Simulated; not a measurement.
The system is Mo wire along [110], 23 atoms a period.

The cell holds 23 atoms: 23 Mo. Its edges and angles: a = 16.280 Å, b = 15.738 Å, c = 4.304 Å, α = 90.0°, β = 90.0°, γ = 90.0°. Vacuum lies along a and b. The structure's axis is c.

```xyz
23
Lattice="16.2800 0.0000 0.0000 0.0000 15.7380 0.0000 0.0000 0.0000 4.3042" Properties=species:S:1:pos:R:3
Mo    4.8792    7.8689    0.0000
Mo    6.5004   10.1264    0.0000
Mo    8.1400    7.8689    0.0000
Mo    8.1400   12.2655    0.0000
Mo    9.7796   10.1264    0.0000
Mo   11.4008    7.8689    0.0000
Mo    3.5270    7.8689    2.1521
Mo    5.0291    5.8153    2.1521
Mo    5.0291    9.9226    2.1521
Mo    6.6946    3.5890    2.1521
Mo    6.5183    7.8689    2.1521
Mo    6.6946   12.1488    2.1521
Mo    8.1400    5.6010    2.1521
Mo    8.1400   10.1368    2.1521
Mo    9.5854    3.5890    2.1521
Mo    9.7617    7.8689    2.1521
Mo    9.5854   12.1488    2.1521
Mo   11.2509    5.8153    2.1521
Mo   11.2509    9.9226    2.1521
Mo   12.7530    7.8689    2.1521
Mo    6.5004    5.6115    0.0000
Mo    8.1400    3.4724    0.0000
Mo    9.7796    5.6115    0.0000
```

Method: DFT PBE, plane waves, PAW; bands of a perfect wire; PAW set soft_1. Run with cutoff 420 eV, 1×1×19 k-mesh, Fermi-Dirac occupations, smearing width 0.05 eV, PAW set soft 1.

Give the electronic bands at this level of theory.

An even count of 322 valence electrons could fill 161 bands, but bands overlap in energy here, so the system is a metal. Of the bands kept, 2 cross the Fermi level on this path.

The electronic bands at the labelled points (eV, zero at the Fermi level; # counts the bands kept):

| point | #44 | #45 | #46 | #47 | #48 | #49 | #50 | #51 |
| --- | --- | --- | --- | --- | --- | --- | --- | --- |
| Γ | -0.65 | -0.44 | -0.11 | 0.03 | 0.05 | 0.05 | 0.14 | 0.18 |
| halfway | -0.15 | -0.07 | -0.02 | -0.01 | 0.04 | 0.12 | 0.13 | 0.23 |
| Z | -0.61 | -0.30 | -0.23 | -0.19 | -0.16 | 0.03 | 0.05 | 0.13 |

The run (SCF, bands and DOS, PBE, Mo, 23 atoms, k-mesh 1×1×19, cutoff 420 eV) took 5.1 min on 4 threads of Arm Neoverse V2, shared host.

[Logs are printed without paths, hosts, clocks, repeated set-up lines and the standing remarks that a program may print on its own settings, such as how far it seeks lower states.]

[Hosts, paths, dates, database ids (printed as entryN), source tags and the programs' standing remarks are cut or masked in the printed files.]
